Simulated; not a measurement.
# PtSeS monolayer, Janus under uniaxial strain along a, the zigzag direction, with the width clamped, part 2 of 2

Wanted: the shifts of the zone-centre modes of PtSeS monolayer, Janus with strain.

DFT PBEsol, scalar-relativistic, plane waves, PAW; PAW set soft_1.

So far, highest optical mode at the zone centre (no LO-TO term) (cm⁻¹): step 5 (modes at rest) 320; step 7 (strain 5 %) 310.

### Step 8. A member of the series: uniaxial strain of -3 % along a, the zigzag direction, with the width clamped

The cell takes a uniaxial strain of -3 % along a, the zigzag direction, with the width clamped. The cell is held, and the atoms relax in it.

input.yaml

```yaml
crystal:
  lattice:
    - [3.507502211, 0.0, 0.0]
    - [-1.7537511055, 3.1315319779, 0.0]
    - [0.0, 0.0, 30.0]
  atoms:
    - { symbol: Pt, position: [-0.0001795705, -0.000359141, 0.3337656842] }
    - { symbol: S, position: [0.3311281123, 0.6622562246, 0.3741307509] }
    - { symbol: Se, position: [0.6690514581, 0.3381029162, 0.2887702316] }
  periodic: [true, true, false]
kpoints:
  mp_grid: { grid: [9, 9, 1] }
hamiltonian:
  xc: pbesol
  pseudopotentials: { kind: paw, paw: { folder: soft_1 }, xc_functional: pbe }
scf:
  occupations: { method: fixed }
output:
  forces: true
  stress: true
  eigenvalues: true
relax:
  adjacent_minimum: "off"
  f_tol: 0.001
  max_steps: 60
```

On the command line:

```bash
dft run input.yaml --threads 4 --pin off --max-ram 16384MiB --backend cpu --events-out ev --progress --plain --runs-dir out
```

It took 24 s on 4 threads of Arm Neoverse V2, shared host; peak memory 0.69 GiB; 94 s of CPU time.

Relaxation path:

```csv
step,energy less that of the first step (eV),largest force component (eV/Å)
1,0.0000,0.1590
2,-0.0018,0.0833
3,-0.0022,0.0128
4,-0.0022,0.0008
5,-0.0022,0.0008
```

Forces are held to the 2 operations that the run works with; a distortion that breaks them can't arise in this run.

The atoms that moved most (Å):

```csv
atom,dx,dy,dz,length
Se3,0.000,0.008,-0.012,0.014
S2,0.000,-0.007,0.011,0.013
```

Final coordinates:

```xyz
3
Lattice="3.5075 0.0000 0.0000 -1.7538 3.1315 0.0000 0.0000 0.0000 30.0000" Properties=species:S:1:pos:R:3
Pt    0.0000   -0.0017   10.0139
S     0.0000    2.0664   11.2345
Se    1.7538    1.0668    8.6516
```

Numbers from this step:

```yaml
gap_on_the_k_mesh: 1.442 eV
area_per_atom: 3.661 Å²
```

The largest force component left is 0.79 meV/Å.

### Step 9. Zone-centre modes of the member: uniaxial strain of -3 % along a, the zigzag direction, with the width clamped

The zone-centre modes follow for uniaxial strain of -3 % along a, the zigzag direction, with the width clamped.

input.yaml, the sections that differ from step 8:

```yaml
crystal:
  lattice:
    - [3.507502211, 0.0, 0.0]
    - [-1.7537511055, 3.1315319779, 0.0]
    - [0.0, 0.0, 30.0]
  atoms:
    - { symbol: Pt, position: [-0.000265652, -0.000531304, 0.3337965988] }
    - { symbol: S, position: [0.3299341214, 0.6598682427, 0.374483974] }
    - { symbol: Se, position: [0.6703315305, 0.3406630611, 0.2883860939] }
  periodic: [true, true, false]
output:
  eigenvalues: true
phonons:
  method: dfpt
# kpoints, hamiltonian, scf: as in step 8
# relax: removed
```

Run time: 64 s. Hardware: 4 threads; peak memory 1.1 GiB; 4 min of CPU time.

This step gave:

* sum-rule residual before enforcement: 3.19e-4 eV/Å²
* highest optical mode at the zone centre (no LO-TO term): 324.7 cm⁻¹
* lowest optical zone-centre mode: 208.9 cm⁻¹

Without the LO-TO term. Patterns of degenerate modes are one choice out of their space. The modes at Γ (shares of kinetic energy by element, %):

```csv
mode,frequency (cm⁻¹),symmetry,Pt %,S %,Se %
1,0.0,acoustic,64,10,26
2,0.0,acoustic,64,10,26
3,0.0,acoustic,64,10,26
4,208.9,A',18,9,73
5,210.8,A'',17,10,73
6,224.7,A',24,2,74
7,299.6,A',19,80,1
8,307.8,A'',19,80,1
9,324.7,A',12,88,0
```

The lowest optical mode is real, 209 cm⁻¹, and the highest lies at 324.7 cm⁻¹.

### Step 10. All members side by side

The members are set side by side, also those not shown above.

Energies are extrapolated to zero smearing, and E0 is that at rest; the cell is clamped and the atoms are relaxed. State of the crystal along the series:

```csv
strain (%),E - E0 (meV/atom),gap on mesh (eV)
-3,8.478,1.442
-2,3.759,1.496
-1,0.937,1.506
0,0,1.515
1,0.9333,1.482
2,3.718,1.445
3,8.332,1.403
4,14.74,1.358
5,22.92,1.296
```

Optical modes are counted from below at rest and tracked from member to member by their patterns, and modes that stay within 0.3 cm⁻¹ of each other stand once; labels, where given, are those at rest, then, where named, those of the strained cell; the cell is clamped and the atoms are relaxed. Optical modes along the series:

```csv
strain (%),optical mode 1 E to A'' single part (cm⁻¹),optical mode 2 E to A' single part (cm⁻¹),optical mode 3 A1 to A' (cm⁻¹),optical mode 4 E to A'' single part (cm⁻¹),optical mode 5 E to A' single part (cm⁻¹),optical mode 6 A1 to A' (cm⁻¹)
-3,210.8,208.9,224.7,307.8,299.6,324.7
-2,210.5,208.9,224.7,304,298.2,323.2
-1,209.8,208.9,224.4,299.8,296.7,321.6
0,208.9,208.9,224.1,295.2,295.2,319.9
1,207.5,208.7,223.6,290.2,293.6,318.1
2,205.9,208.5,223.1,284.8,292,316.2
3,204,208.2,222.4,279,290.3,314.2
4,201.8,207.8,221.6,272.8,288.5,312.2
5,199.2,207.2,220.8,266.4,286.6,310.3
```

Value and slope at zero strain of a cubic (a lower polynomial where under five rows exist) through the rows within 2 % of rest. Slopes at rest:

```csv
mode,frequency (cm⁻¹),shift per percent of strain (cm⁻¹)
optical mode 1 E to A'' single part,208.9,-1.15
optical mode 2 E to A' single part,208.9,-0.1
optical mode 3 A1 to A',224.1,-0.4
optical mode 4 E to A'' single part,295.2,-4.82
optical mode 5 E to A' single part,295.2,-1.53
optical mode 6 A1 to A',319.9,-1.76
```

### Step 11. Results

```yaml
members: 9
highest_optical_mode_at_the_zone_centre_no_lo_to_term_at_rest: 319.9 cm⁻¹
optical_mode_3_a1_to_a_shift_per_percent: -0.40 cm⁻¹
optical_mode_4_e_to_a_single_part_shift_per_percent: -4.82 cm⁻¹
optical_mode_5_e_to_a_single_part_shift_per_percent: -1.53 cm⁻¹
optical_mode_6_a1_to_a_shift_per_percent: -1.76 cm⁻¹
```

**Reading.** The strain lowers the symmetry: the level at 295.2 cm⁻¹ splits, into 266.4 and 286.6 cm⁻¹ at +5 %. Within 2 % of rest optical mode 1 E to A'' single part and optical mode 2 E to A' single part bend away from a straight line, so a single slope holds only near rest. The fastest shift in the table of slopes is -4.8 cm⁻¹ for each percent (optical mode 4 E to A'' single part). The width is clamped, so the contraction across the strain that a free sheet shows is left out. These are harmonic frequencies at zero temperature: anharmonic shifts, linewidths and thermal expansion are left out. Spin-orbit coupling is left out, which can matter for the heavy elements here. The starting cell was built on a prototype and not taken from a measurement. The PAW files were made for PBE; the program adapts parts of them to the functional of the run, but their partial waves stay those of PBE, an approximation that was not tested in this session. Only the zone centre was solved, so an instability at another wavevector cannot show here. In a sheet the LO-TO splitting vanishes at the zone centre, so no such term is missing here.

[Logs are printed without paths, hosts, clocks, repeated set-up lines and the standing remarks that a program may print on its own settings, such as how far it seeks lower states.]

[Hosts, paths, dates, database ids (printed as entryN), source tags and the programs' standing remarks are cut or masked in the printed files.]
